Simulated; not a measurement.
## CsSnBr3 (model cell, started as cubic perovskite with Sn in the octahedra), mode at q = (-0.5, -0.5, -0.5) of 21.3i cm⁻¹, pattern of space group no. 167: energy from the parent against largest atomic shift, fitted and tested on a withheld row

System: CsSnBr3 (model cell, started as cubic perovskite with Sn in the octahedra), mode at q = (-0.5, -0.5, -0.5) of 21.3i cm⁻¹, pattern of space group no. 167, 2 Cs, 2 Sn and 6 Br in the cell. Cell as run: a = 8.334, b = 8.334, c = 8.334 Å, angles 90.0, 60.0, 60.0°, 10 atoms. From the study “CsSnBr3 (model cell, started as cubic perovskite with Sn in the octahedra): following an unstable mode”.

Method: DFT PBE, scalar-relativistic, plane waves, PAW; PAW set soft_1. Settings shared by all rows: cutoff 420 eV. Of the 4 patterns followed to their end from this parent, this one ends 0.549 meV/atom above the lowest, I4/mcm. Another end point lies within 1 meV/atom; how such a difference moves with mesh and cutoff was not tested. Each path keeps the symmetry of its pattern, so a lower phase may lie along a pattern not tried. Spin-orbit coupling is left out, which can matter for the heavy elements here. The starting cell was built on a prototype and not taken from a measurement, so the phase need not exist.

Results; the value marked ? is withheld:

```tsv
largest atomic shift (Å)	energy from the parent (meV/atom)
0	0.000
0.04	-0.064
0.08	?
0.14	-0.728
0.22	-1.593
0.32	-2.553
0.45	-2.012
0.6	5.125
```

**Question.** Fit the rows given and predict the energy from the parent at largest atomic shift = 0.08 Å.

**Law.** Measured from the parent, where it is zero, the energy is expanded in even powers of the amplitude, as for a mode whose two signs are alike. In symbols, E = c2 u² + c4 u⁴ + c6 u⁶, with energy from the parent in meV/atom.

**Fit.** Least squares on 6 rows gives c2 = -39.987, c4 = 145.554 and c6 = 14.0704.

```tsv
largest atomic shift (Å)	computed	fit	computed − fit
0.04	-0.064	-0.0636	-0.0004
0.14	-0.728	-0.7277	-0.0003
0.22	-1.593	-1.5928	-0.0002
0.32	-2.553	-2.5533	0.0003
0.45	-2.012	-2.0119	-0.0001
0.6	5.125	5.1249	0.0001
```

The quadratic term is negative, so the parent is unstable along this mode; the fit's minimum lies at u = 0.367 Å, 2.71 meV/atom down.

**Prediction.** At largest atomic shift = 0.08 Å the law predicts -0.2500 meV/atom. The computed value is -0.250 meV/atom, within one unit of its last digit of the prediction. The row lies between fitted rows, so this is an interpolation. The miss is of the size of the rounding of the printed values.

Measured cost of this study's runs, whether or not they are used above (PBE, CsSnBr3, cutoff 420 eV), all on 8 threads of Arm Neoverse V1, shared host:

| run | atoms | k-mesh | q-mesh | runs | wall time |
| --- | --- | --- | --- | --- | --- |
| SCF | 5 | 4×4×4 | – | 1 | 1.3 s |
| cell relaxation | 5 | 6×6×6 | – | 2 | 4.2 to 4.8 s each |
| DFPT phonons | 5 | 6×6×6 | – | 1 | 52 s |
| cell relaxation | 5 | 10×10×10 | – | 1 | 11 s |
| DFPT phonons | 5 | 10×10×10 | – | 1 | 2.8 min |
| DFPT phonons | 5 | 10×10×10 | 2×2×2 | 1 | 5.3 min |
| SCF | 10 | 8×8×8 | – | 16 | 7.6 to 21 s each |
| cell relaxation | 10 | 8×8×8 | – | 2 | 30 to 95 s each |

[Logs are printed without paths, hosts, clocks, repeated set-up lines and the standing remarks that a program may print on its own settings, such as how far it seeks lower states.]

[Hosts, paths, dates, database ids (printed as entryN), source tags and the programs' standing remarks are cut or masked in the printed files.]
